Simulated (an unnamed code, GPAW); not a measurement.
**The basis that the transmission of graphene, current along armchair, 2 cells wide; an Al atom over a ring needs**

Wanted: the zero-bias transmission of graphene, current along armchair, 2 cells wide; an Al atom over a ring on a ladder of levels, with run times.

Program: GPAW 26.7.0 and the unnamed code. Level of theory: unnamed-code plane waves; Landauer transmission by layers, zero bias; PAW set soft_1, in the first sound run; inputs show where later runs differ. Results are calculated unless marked as measured.

## (1) The starting structure

The cell holds 65 atoms: 64 C and 1 Al. Its edges and angles: a = 4.920 Å, b = 12.000 Å, c = 34.087 Å, α = 90.0°, β = 90.0°, γ = 90.0°. Regions: left lead, 24 atoms (24 C); channel, 17 atoms (16 C and 1 Al); right lead, 24 atoms (24 C). Vacuum lies along b. The structure is stacked along c, and the current runs across the ab planes.

## (2) Plane-wave reference (r2SCAN)

Plane waves give the reference curve, free of the bias of atom-centred orbitals.

input.yaml

```yaml
crystal:
  lattice:
    - [4.92, 0.0, 0.0]
    - [0.0, 12.0, 0.0]
    - [0.0, 0.0, 34.086759893]
  atoms:
    - { symbol: C, position: [0.0, 0.5, 0.01041875] }
    - { symbol: C, position: [0.5, 0.5, 0.01041875] }
    - { symbol: C, position: [0.0, 0.5, 0.05208125] }
    - { symbol: C, position: [0.5, 0.5, 0.05208125] }
    - { symbol: C, position: [0.25, 0.5, 0.07291875] }
    - { symbol: C, position: [0.75, 0.5, 0.07291875] }
    - { symbol: C, position: [0.25, 0.5, 0.11458125] }
    - { symbol: C, position: [0.75, 0.5, 0.11458125] }
    - { symbol: C, position: [0.0, 0.5, 0.13541875] }
    - { symbol: C, position: [0.5, 0.5, 0.13541875] }
    - { symbol: C, position: [0.0, 0.5, 0.17708125] }
    - { symbol: C, position: [0.5, 0.5, 0.17708125] }
    - { symbol: C, position: [0.25, 0.5, 0.19791875] }
    - { symbol: C, position: [0.75, 0.5, 0.19791875] }
    - { symbol: C, position: [0.25, 0.5, 0.23958125] }
    - { symbol: C, position: [0.75, 0.5, 0.23958125] }
    - { symbol: C, position: [0.0, 0.5, 0.26041875] }
    - { symbol: C, position: [0.5, 0.5, 0.26041875] }
    - { symbol: C, position: [0.0, 0.5, 0.30208125] }
    - { symbol: C, position: [0.5, 0.5, 0.30208125] }
    - { symbol: C, position: [0.25, 0.5, 0.32291875] }
    - { symbol: C, position: [0.75, 0.5, 0.32291875] }
    - { symbol: C, position: [0.25, 0.5, 0.36458125] }
    - { symbol: C, position: [0.75, 0.5, 0.36458125] }
    - { symbol: C, position: [0.0, 0.5, 0.38541875] }
    - { symbol: C, position: [0.5, 0.5, 0.38541875] }
    - { symbol: C, position: [0.0, 0.5, 0.42708125], spin: 0.5 }
    - { symbol: C, position: [0.5, 0.5, 0.42708125] }
    - { symbol: C, position: [0.25, 0.5, 0.44791875] }
    - { symbol: C, position: [0.75, 0.5, 0.44791875] }
    - { symbol: Al, position: [0.5, 0.670833333, 0.46875625] }
    - { symbol: C, position: [0.25, 0.5, 0.48958125] }
    - { symbol: C, position: [0.75, 0.5, 0.48958125] }
    - { symbol: C, position: [0.0, 0.5, 0.51041875], spin: 0.5 }
    - { symbol: C, position: [0.5, 0.5, 0.51041875], spin: 0.5 }
    - { symbol: C, position: [0.0, 0.5, 0.55208125] }
    - { symbol: C, position: [0.5, 0.5, 0.55208125] }
    - { symbol: C, position: [0.25, 0.5, 0.57291875] }
    - { symbol: C, position: [0.75, 0.5, 0.57291875] }
    - { symbol: C, position: [0.25, 0.5, 0.61458125] }
    - { symbol: C, position: [0.75, 0.5, 0.61458125] }
    - { symbol: C, position: [0.0, 0.5, 0.63541875] }
    - { symbol: C, position: [0.5, 0.5, 0.63541875] }
    - { symbol: C, position: [0.0, 0.5, 0.67708125] }
    - { symbol: C, position: [0.5, 0.5, 0.67708125] }
    - { symbol: C, position: [0.25, 0.5, 0.69791875] }
    - { symbol: C, position: [0.75, 0.5, 0.69791875] }
    - { symbol: C, position: [0.25, 0.5, 0.73958125] }
    - { symbol: C, position: [0.75, 0.5, 0.73958125] }
    - { symbol: C, position: [0.0, 0.5, 0.76041875] }
    - { symbol: C, position: [0.5, 0.5, 0.76041875] }
    - { symbol: C, position: [0.0, 0.5, 0.80208125] }
    - { symbol: C, position: [0.5, 0.5, 0.80208125] }
    - { symbol: C, position: [0.25, 0.5, 0.82291875] }
    - { symbol: C, position: [0.75, 0.5, 0.82291875] }
    - { symbol: C, position: [0.25, 0.5, 0.86458125] }
    - { symbol: C, position: [0.75, 0.5, 0.86458125] }
    - { symbol: C, position: [0.0, 0.5, 0.88541875] }
    - { symbol: C, position: [0.5, 0.5, 0.88541875] }
    - { symbol: C, position: [0.0, 0.5, 0.92708125] }
    - { symbol: C, position: [0.5, 0.5, 0.92708125] }
    - { symbol: C, position: [0.25, 0.5, 0.94791875] }
    - { symbol: C, position: [0.75, 0.5, 0.94791875] }
    - { symbol: C, position: [0.25, 0.5, 0.98958125] }
    - { symbol: C, position: [0.75, 0.5, 0.98958125] }
magnetization:
  spin_polarized: true
kpoints:
  mp_grid: { grid: [9, 1, 2] }
hamiltonian:
  xc: r2scan
  pseudopotentials: { kind: paw, paw: { folder: soft_1 } }
scf:
  occupations: { method: fermi_dirac, width: 0.1 }
output:
  transmission: { leads: [[0, 8]], e_range: [-1, 1], de: 0.05, kmesh: [24, 1] }
  write_potential: true
  write_density: true
  volumetric_format: npy
```

Command:

```
$ dft run input.yaml --threads 4 --pin off --max-ram 12288MiB --backend cpu --events-out ev --progress --plain --runs-dir out
```

Numbers of over 12 decimals in the logs are rounded to 6 here.

Log:

```text
Engine: dft, aarch64-unknown-linux-gnu
Pseudopotentials: kind: paw
Pseudopotential: C, paw, valence charge 4, recommended cutoff 500 eV (meta_gga), soft_1/C.paw
Pseudopotential: Al, paw, valence charge 3, recommended cutoff 500 eV (meta_gga), soft_1/Al.paw
Functional definition: r2SCAN
  parameter k0 = 0.174
  parameter k1 = 0.065
  parameter a1 = 4.9479
  exchange = r2scan_x(k0 = k0, k1 = k1, a1 = a1)
  correlation = r2scan_c
Crystal: 65 atoms, lattice volume = 2012.482 Å³
Basis set: ecut = 500 eV, 50955 PW (Γ), exchange–correlation on 144×360×1000 points (64 copies of the dense FFT grid, shifted against one another)
Bands: 196, of which v1, the nominal top of the filled ones, is band 130 counted from 1 (129 counted from 0)
Symmetry: 2 space group operations
Space group: Pm (ITA 6), of the structure as read, at distance tolerance 1.3e-4 Å
Magnetic group: BNS 6.18 (UNI 25), of the structure as read, at distance tolerance 1.3e-4 Å
k-points: 10 of 18
Non-local potential: C, projectors of the file, l = 0: 2, l = 1: 2, l = 2: 1
Non-local potential: Al, projectors of the file, l = 0: 2, l = 1: 2, l = 2: 1
PAW form: soft (Blöchl's): semilocal exchange-correlation on the pseudo side does not see the compensation charge
PAW frozen core: C, regenerated for the run's functional (the file was generated under x = pbe(κ = 0.804, μ = 0.219515), c = pbe(β = 0.066725))
PAW frozen core: Al, regenerated for the run's functional (the file was generated under x = pbe(κ = 0.804, μ = 0.219515), c = pbe(β = 0.066725))
PAW one-centre angular grid: C, 302 points (default); XC on 219 of its mesh's 2255 points in the sphere
PAW one-centre angular grid: Al, 302 points (default); XC on 160 Gauss nodes
Initial density: superposition of atomic densities (neutral atoms: chi_scale 0, normalization atom)
Starting moments: Σ|m| = 1.5 μB on 3 of 65 sites
Initial wavefunctions: pseudopotential atomic-orbital guess
Functional: x = r2scan, c = r2scan; τ floored in thin density (d = 2e-4 eV/Å³)
SCF iter   1: F=—  HF=-16673.485933 eV  |F-HF|=—  |Δ(HF+E_count)|=         —  Δρ=3.39e-2 (↑3.30e-2 ↓3.39e-2)  dr2=9.98e1  dr2_τ=4.89e0  dr2_m=1.58e-1  M=0.183 μB ∫|m|=0.463 μB  β_m=0.30  ethr=3.10e-3  ⟨swp⟩=10.8  Hψ=24803  notcnv=0  defer=608
preconditioner: auto → LDOS  [metal: Δε(μ)=0.064 eV  Ē_g=16.554 eV  σ=0.100 eV  W_gap=0.16  n_scr=256 (ndim 8)  ℏωp=13.0 eV  f_vac=0.626  D(μ)=6.50/eV (n_scr^D=22)]
spin=Collinear: LDOS preconditioning applied to the charge; magnetization (m = ρ↑ − ρ↓) channel mixes plain (no charge-response kernel on spin).
SCF iter   2: F=—  HF=-16653.848812 eV  |F-HF|=—  |Δ(HF+E_count)|=    1.96e1  Δρ=2.17e-2 (↑2.10e-2 ↓2.17e-2)  dr2=3.82e1  dr2_τ=1.04e-1  dr2_m=8.89e-2  M=0.110 μB ∫|m|=0.404 μB  β_m=0.30  ethr=3.10e-3  ⟨swp⟩=3.4  Hψ=7786  notcnv=0  defer=922  κ⁻¹=1.0e0(r=1)
SCF iter   3: F=—  HF=-16643.713375 eV  |F-HF|=—  |Δ(HF+E_count)|=    1.01e1  Δρ=4.09e-3 (↑3.83e-3 ↓4.09e-3)  dr2=4.00e0  dr2_τ=3.92e-2  dr2_m=4.95e-2  M=0.064 μB ∫|m|=0.361 μB  β_m=0.30  ethr=3.10e-3  ⟨swp⟩=7.2  Hψ=9810  notcnv=0  defer=909  κ⁻¹=2.4e-2(r=2)
SCF iter   4: F=—  HF=-16643.823208 eV  |F-HF|=—  |Δ(HF+E_count)|=   1.10e-1  Δρ=3.63e-3 (↑3.48e-3 ↓3.63e-3)  dr2=3.72e0  dr2_τ=9.01e-3  dr2_m=3.00e-2  M=0.049 μB ∫|m|=0.301 μB  β_m=0.30  ethr=1.54e-3  ⟨swp⟩=2.8  Hψ=4662  notcnv=0  defer=911  κ⁻¹=8.9e-5(r=3)
SCF iter   5: F=—  HF=-16643.745384 eV  |F-HF|=—  |Δ(HF+E_count)|=   7.78e-2  Δρ=3.21e-3 (↑3.09e-3 ↓3.21e-3)  dr2=2.51e0  dr2_τ=4.78e-3  dr2_m=1.69e-2  M=0.043 μB ∫|m|=0.271 μB  β_m=0.30  ethr=1.44e-3  ⟨swp⟩=4.8  Hψ=3750  notcnv=0  defer=912  κ⁻¹=4.5e-5(r=4)
SCF iter   6: F=—  HF=-16643.533049 eV  |F-HF|=—  |Δ(HF+E_count)|=   2.12e-1  Δρ=1.86e-3 (↑1.86e-3 ↓1.86e-3)  dr2=1.45e0  dr2_τ=9.51e-4  dr2_m=1.02e-2  M=0.035 μB ∫|m|=0.242 μB  β_m=0.30  ethr=9.69e-4  ⟨swp⟩=4.6  Hψ=5116  notcnv=0  defer=921  κ⁻¹=3.9e-5(r=5)
SCF iter   7: F=—  HF=-16643.284542 eV  |F-HF|=—  |Δ(HF+E_count)|=   2.49e-1  Δρ=1.09e-3 (↑1.08e-3 ↓1.09e-3)  dr2=4.24e-1  dr2_τ=2.53e-4  dr2_m=6.05e-3  M=0.030 μB ∫|m|=0.224 μB  β_m=0.35  ethr=5.59e-4  ⟨swp⟩=6.0  Hψ=6405  notcnv=0  defer=921
Mixer restart at iter 7: flushing history
spin-set hold released at iteration 7 (site moments contracting): the magnetisation degrees of freedom join the quasi-Newton model from the next iteration; the mixer history was flushed
SCF iter   8: F=—  HF=-16643.242188 eV  |F-HF|=—  |Δ(HF+E_count)|=   4.24e-2  Δρ=7.76e-4 (↑7.76e-4 ↓7.72e-4)  dr2=1.91e-1  dr2_τ=1.16e-4  dr2_m=3.54e-3  M=0.022 μB ∫|m|=0.201 μB  β_m=0.40  ethr=1.64e-4  ⟨swp⟩=5.8  Hψ=6200  notcnv=0  defer=914  κ⁻¹=1.0e0(r=1)
SCF iter   9: F=—  HF=-16643.234778 eV  |F-HF|=—  |Δ(HF+E_count)|=   7.41e-3  Δρ=3.16e-4 (↑3.05e-4 ↓3.16e-4)  dr2=1.49e-2  dr2_τ=3.65e-5  dr2_m=5.29e-4  M=0.006 μB ∫|m|=0.153 μB  β_m=0.30  ethr=7.38e-5  ⟨swp⟩=4.8  Hψ=5840  notcnv=0  defer=910  κ⁻¹=9.7e-3(r=2)
[...]
SCF iter  13: F=—  HF=-16643.238162 eV  |F-HF|=—  |Δ(HF+E_count)|=   3.23e-4  Δρ=1.84e-5 (↑1.73e-5 ↓1.84e-5)  dr2=7.09e-6  dr2_τ=4.90e-7  dr2_m=4.87e-6  M=-0.003 μB ∫|m|=0.061 μB  β_m=0.60  ethr=5.98e-9  ⟨swp⟩=3.1  Hψ=8386  notcnv=0  defer=900  κ⁻¹=1.6e-5(r=6)
SCF iter  14: F=—  HF=-16643.238207 eV  |F-HF|=—  |Δ(HF+E_count)|=   4.52e-5  Δρ=1.03e-5 (↑1.02e-5 ↓1.03e-5)  dr2=5.14e-7  dr2_τ=3.83e-8  dr2_m=1.81e-6  M=-0.002 μB ∫|m|=0.043 μB  β_m=0.74  ethr=2.74e-9  ⟨swp⟩=3.1  Hψ=7851  notcnv=0  defer=901  κ⁻¹=4.0e-6(r=7)
SCF iter  15: F=—  HF=-16643.238220 eV  |F-HF|=—  |Δ(HF+E_count)|=   1.31e-5  Δρ=6.83e-6 (↑6.83e-6 ↓6.81e-6)  dr2=1.14e-7  dr2_τ=2.65e-8  dr2_m=8.17e-7  M=-0.001 μB ∫|m|=0.031 μB  β_m=0.30  ethr=1.98e-10  ⟨swp⟩=3.7  Hψ=8431  notcnv=0  defer=900  κ⁻¹=7.8e-7(r=8)
SCF iter  16: F=—  HF=-16643.238227 eV  |F-HF|=—  |Δ(HF+E_count)|=   6.74e-6  Δρ=4.47e-6 (↑4.47e-6 ↓4.38e-6)  dr2=5.16e-8  dr2_τ=2.30e-9  dr2_m=3.47e-7  M=-0.001 μB ∫|m|=0.020 μB  β_m=0.30  ethr=3.86e-11  ⟨swp⟩=41.0  Hψ=46532  notcnv=0  κ⁻¹=1.1e-7(r=8)
SCF iter  17: F=—  HF=-16643.238229 eV  |F-HF|=—  |Δ(HF+E_count)|=   2.63e-6  Δρ=2.81e-6 (↑2.81e-6 ↓2.81e-6)  dr2=1.86e-8  dr2_τ=9.80e-10  dr2_m=1.42e-7  M=-0.000 μB ∫|m|=0.012 μB  β_m=1.20  ethr=1.99e-11  ⟨swp⟩=9.6  Hψ=17644  notcnv=0  κ⁻¹=6.5e-7(r=8)
SCF iter  18: F=—  HF=-16643.238230 eV  |F-HF|=—  |Δ(HF+E_count)|=   9.84e-7  Δρ=1.49e-6 (↑1.47e-6 ↓1.49e-6)  dr2=1.35e-8  dr2_τ=3.65e-9  dr2_m=3.57e-8  M=-0.000 μB ∫|m|=0.006 μB  β_m=0.38  ethr=7.20e-12  ⟨swp⟩=8.9  Hψ=17052  notcnv=0  κ⁻¹=2.1e-6(r=8)
SCF iter  19: F=—  HF=-16643.238231 eV  |F-HF|=—  |Δ(HF+E_count)|=   3.68e-7  Δρ=5.96e-7 (↑5.96e-7 ↓5.82e-7)  dr2=3.00e-9  dr2_τ=9.42e-11  dr2_m=5.49e-9  M=-0.000 μB ∫|m|=0.002 μB  β_m=0.30  ethr=5.20e-12  ⟨swp⟩=8.9  Hψ=16276  notcnv=0  κ⁻¹=1.7e-5(r=8)
SCF iter  20: F=—  HF=-16643.238231 eV  |F-HF|=—  |Δ(HF+E_count)|=   6.76e-8  Δρ=3.98e-7 (↑3.98e-7 ↓3.85e-7)  dr2=9.70e-10  dr2_τ=3.23e-11  dr2_m=2.58e-9  M=0.000 μB ∫|m|=0.001 μB  β_m=0.36  ethr=1.16e-12  ⟨swp⟩=7.5  Hψ=14133  notcnv=0  κ⁻¹=6.2e-5(r=8)
SCF iter  21: F=—  HF=-16643.238231 eV  |F-HF|=—  |Δ(HF+E_count)|=   3.51e-8  Δρ=2.18e-7 (↑2.17e-7 ↓2.18e-7)  dr2=8.94e-11  dr2_τ=5.88e-12  dr2_m=8.57e-10  M=0.000 μB ∫|m|=0.000 μB  β_m=0.35  ethr=1.00e-12  ⟨swp⟩=7.8  Hψ=13955  notcnv=0  κ⁻¹=7.4e-6(r=8)
SCF iter  22: F=-16643.238231 eV  HF=-16643.238231 eV  |F-HF|=1.32e-9  |Δ(HF+E_count)|=   3.42e-9  Δρ=1.18e-7 (↑1.18e-7 ↓1.18e-7)  dr2=2.90e-11  dr2_τ=2.02e-12  dr2_m=2.49e-10  M=0.000 μB ∫|m|=0.000 μB  ethr=1.00e-12  ⟨swp⟩=5.1  Hψ=12203  notcnv=0
SCF 1 converged in 22 iterations: F = -16643.238231 eV  dr2 = 2.90e-11
  greatest PAW one-centre occupation: 0.685 electrons in one spin orbital (limit 2), on the C atom at site 34 (counted from 0), in its partial waves of l = 0
WARN: the starting moments were not kept: the SCF closed with an absolute magnetisation of 2.6e-4 μB, where they sum to 1.5 μB in size (3 sites). That is at most 0.1 of that sum. Measured as dr2_m measures the in/out step, that magnetisation stands 1.5e-9 eV from none, at or under the dr2_threshold of 1.0e-7 eV: it is no larger than a step whose dr2_m would equal this threshold. The system may hold no moment; this SC [...]
transmission: 124 of 1222 steps passed
transmission: 249 of 1222 steps passed
[...]
transmission: 1222 of 1222 steps passed
WARN: The input density's exchange-correlation potential varies sharply where the density is thin. Do not read a vacuum level from v_tot or v_xc, or from such a field of the output density. On a cell that repeats whose density bears no net charge and no dipole along the vacuum's axis use v_es (v_loc + v_h of the components); under efield.dipole_correction with no amplitude use v_es + v_field, which holds any external [...]
this state was not tested for a lower state beside it, because the mixer in use, unlike msr1, does not test its closes by its own steps (another_mixer; see scf.mixing.algorithm and scf.lower_state_search)
SCF converged after 22 iterations
Magnetization: 0.0000 μB (129.5000 up, 129.5000 down)
Absolute magnetization: 0.0003 μB (∫|ρ↑−ρ↓|, with the PAW one-centre terms)
Spin contamination: 0.0000 ħ² per cell (⟨S²⟩ above its minimum at these occupations)
Per-site moments (μB) at R_I (Å): [(-6.023750634596366e-7, 0.585808), (-5.942685224570511e-7, 0.585808), (2.146691459630043e-6, 0.585808), (2.0816457158945583e-6, 0.585808), (-2.8577895189145587e-6, 0.585808), (-2.8577895189145083e-6, 0.585808), (3.7381875023568603e-6, 0.585808), (3.7381875023586264e-6, 0.585808), (-3.99104906263001e-6, 0.585808), (-3.8994122836109895e-6, 0.585808), (3.939105083151891e-6, 0.585808),  [...]
Free energy (F): -16643.238231 eV
Harris-Foulkes:  -16643.238231 eV  (|F-HF|=1.32e-9)
Internal energy: -16643.128209 eV  (E = F + TS)
E sigma→0 (E₀):  -16643.183220 eV
Entropy (-TS):   -0.110022 eV (-1.693 meV/atom)
Fermi energy:    -0.521051 eV
--- Per-component energies (eV) ---
  E_band       = -2768.640898
  E_kinetic    = 5687.339388
  E_local      = -58617.819642  (includes V_loc(G=0)·N_el)
  E_nonlocal   = 1487.848054
  E_hartree    = 26524.762818
  E_xc         = -2984.898286
  E_vxc        = -4100.258517  (∫ρ·V_xc dr)
  E_paw        = -6979.463581  (= ΣΔE_a)
  E_vpaw       = -506.995996  (= ΣTr[D̂ρ^β])
  E_aug_tail   = 0.000028  (compensation charges beyond the density's cutoff)
  E_vtau       = 231.719823  (kinetic-family band-sum trace: ∫τ·v_τ [+ j·A + Jᵃ·Aᵃ] dr)
  E_ewald      = 18240.748651
  E_core_change = -1.645638  (= ΣΔE_core)
  E_smearing   = -0.110022  (= −TS)
  E_closure    = 0.000000  (closes the sum)
  Σ components = -16643.238231   (vs F -16643.238231, Δ=0.00e0)
--- Band table (eV; the first three rows and the last of 20) ---
  k-point 0 ↑: bands = [... 126 lower, -3.3872, -3.2720, -3.2720, -0.0136, 0.0285, 0.4583, 0.4759, 1.0430, ... 62 higher]
  k-point 1 ↑: bands = [... 126 lower, -3.3868, -3.2721, -3.2721, -0.0136, 0.0295, 0.4575, 0.5054, 1.0155, ... 62 higher]
  k-point 2 ↑: bands = [... 126 lower, -2.8428, -2.7235, -2.6277, -0.2231, 0.0439, 0.4527, 0.5775, 0.8856, ... 62 higher]
  k-point 9 ↓: bands = [... 126 lower, -2.3675, -2.1441, -1.8356, -0.4806, -0.0933, 0.1394, 0.4919, 0.6376, ... 62 higher]
--- Transmission ---
  basis      : 607 plane waves across, 47 finite elements along
  points     : 13, standing for a mesh of 24 x 1
  energies   : 41 from -1.000000 to 1.000000 eV about the Fermi level, 0.050000 eV apart; the leads are filled to 0.000000 eV, and channels, transmission and decay are at 0.000000 eV
  crystal 0  : C8, at the sites [0, 8], period 4.2608 Å, over 29.83 Å; its Hamiltonian steps by up to 90.7 meV: too much for a lead, lay more layers or, if its atoms are ordered, name the step of that order
    offset         : up to 0.0000 Å between an atom of the period and one for which it stands
    channels       : 8.333333e-2 up, 8.333333e-2 down
    conductance    : none, the energies end too early or step too widely for 300 K: set another output.transmission.e_range or a lower de, or, where they end at an eighth of basis.ecutwfc, a higher one
    slowest decay  : 0.0386 /Å at (0.3750, 0.0000)
  junction   : crystal 0 to crystal 0, -0.71 to 29.12 Å
    transmission   : 7.837130e-2 up, 7.837269e-2 down
    conductance    : none, the energies end too early or step too widely for 300 K: set another output.transmission.e_range or a lower de, or, where they end at an eighth of basis.ecutwfc, a higher one
```

Elapsed: 1.9 h, on 4 threads of Arm Neoverse V1, shared host; peak memory 10 GiB; 7.3 h of CPU time.

In the SCF lines HF is the Harris–Foulkes energy and dr2 the Hartree energy of the density residual, in eV; the loop may stop once dr2 is under the threshold and the program's other checks hold. Hψ counts applications of the Hamiltonian.

Numbers from this step:

```yaml
free_energy: -16643.2382 eV
smearing_term_ts: 0.1100 eV
symmetry_operations: 2
lead_level: 0 eV from the Fermi level
transmission_at_the_fermi_level_spin_up: 0.07837
transmission_at_the_fermi_level_spin_down: 0.07837
lead_channels_spin_up: 0.08333
lead_channels_spin_down: 0.08333
step_of_the_potential_along_the_lead: 90.7 meV
offset_of_the_lead: 0 Å
slowest_decay_of_the_lead: 0.0386 Å⁻¹
```

Each spin. Transmission, zone mean against energy, zero at the Fermi level:

| energy (eV) | T, spin up | T, spin down |
| --- | --- | --- |
| -1.000 | 0.200 | 0.200 |
| -0.950 | 0.191 | 0.191 |
| -0.850 | 0.170 | 0.170 |
| -0.800 | 0.159 | 0.159 |
| -0.700 | 0.140 | 0.140 |
| -0.650 | 0.132 | 0.132 |
| -0.600 | 0.121 | 0.121 |
| -0.500 | 0.0913 | 0.0913 |
| -0.450 | 0.0800 | 0.0800 |
| -0.400 | 0.0797 | 0.0797 |
| -0.300 | 0.0792 | 0.0792 |
| -0.250 | 0.0789 | 0.0789 |
| -0.150 | 0.0792 | 0.0792 |
| -0.100 | 0.0787 | 0.0787 |
| -0.050 | 0.0785 | 0.0785 |
| 0.000 | 0.0784 | 0.0784 |
| 0.050 | 0.0783 | 0.0783 |
| 0.100 | 0.0782 | 0.0782 |
| 0.150 | 0.0964 | 0.0964 |
| 0.250 | 0.206 | 0.206 |
| 0.300 | 0.214 | 0.214 |
| 0.400 | 0.221 | 0.220 |
| 0.450 | 0.241 | 0.241 |
| 0.500 | 0.300 | 0.300 |
| 0.600 | 0.312 | 0.312 |
| 0.650 | 0.371 | 0.371 |
| 0.700 | 0.340 | 0.340 |
| 0.750 | 0.423 | 0.423 |
| 0.800 | 0.378 | 0.378 |
| 0.850 | 0.447 | 0.447 |
| 0.950 | 0.527 | 0.527 |
| 1.000 | 0.556 | 0.556 |

Each spin. Table of open channels, zone mean by energy, zero at the Fermi level:

| energy (eV) | channels, spin up | channels, spin down |
| --- | --- | --- |
| -1.000 | 0.417 | 0.417 |
| -0.950 | 0.417 | 0.417 |
| -0.900 | 0.417 | 0.417 |
| -0.850 | 0.417 | 0.417 |
| -0.800 | 0.333 | 0.333 |
| -0.750 | 0.25 | 0.25 |
| -0.700 | 0.25 | 0.25 |
| -0.600 | 0.25 | 0.25 |
| -0.550 | 0.25 | 0.25 |
| -0.500 | 0.25 | 0.25 |
| -0.450 | 0.0833 | 0.0833 |
| -0.400 | 0.0833 | 0.0833 |
| -0.350 | 0.0833 | 0.0833 |
| -0.300 | 0.0833 | 0.0833 |
| -0.250 | 0.0833 | 0.0833 |
| -0.200 | 0.0833 | 0.0833 |
| -0.150 | 0.0833 | 0.0833 |
| -0.100 | 0.0833 | 0.0833 |
| -0.050 | 0.0833 | 0.0833 |
| 0.000 | 0.0833 | 0.0833 |
| 0.050 | 0.0833 | 0.0833 |
| 0.100 | 0.0833 | 0.0833 |
| 0.150 | 0.167 | 0.167 |
| 0.200 | 0.25 | 0.25 |
| 0.250 | 0.25 | 0.25 |
| 0.300 | 0.25 | 0.25 |
| 0.350 | 0.25 | 0.25 |
| 0.400 | 0.25 | 0.25 |
| 0.450 | 0.333 | 0.333 |
| 0.500 | 0.417 | 0.417 |
| 0.550 | 0.417 | 0.417 |
| 0.600 | 0.417 | 0.417 |
| 0.700 | 0.5 | 0.5 |
| 0.750 | 0.5 | 0.5 |
| 0.800 | 0.5 | 0.5 |
| 0.850 | 0.583 | 0.583 |
| 0.900 | 0.667 | 0.667 |
| 0.950 | 0.667 | 0.667 |
| 1.000 | 0.667 | 0.667 |

(Continued in part 2 of 4.)

[Logs are printed without paths, hosts, clocks, repeated set-up lines and the standing remarks that a program may print on its own settings, such as how far it seeks lower states.]

[Hosts, paths, dates, database ids (printed as entryN), source tags and the programs' standing remarks are cut or masked in the printed files.]
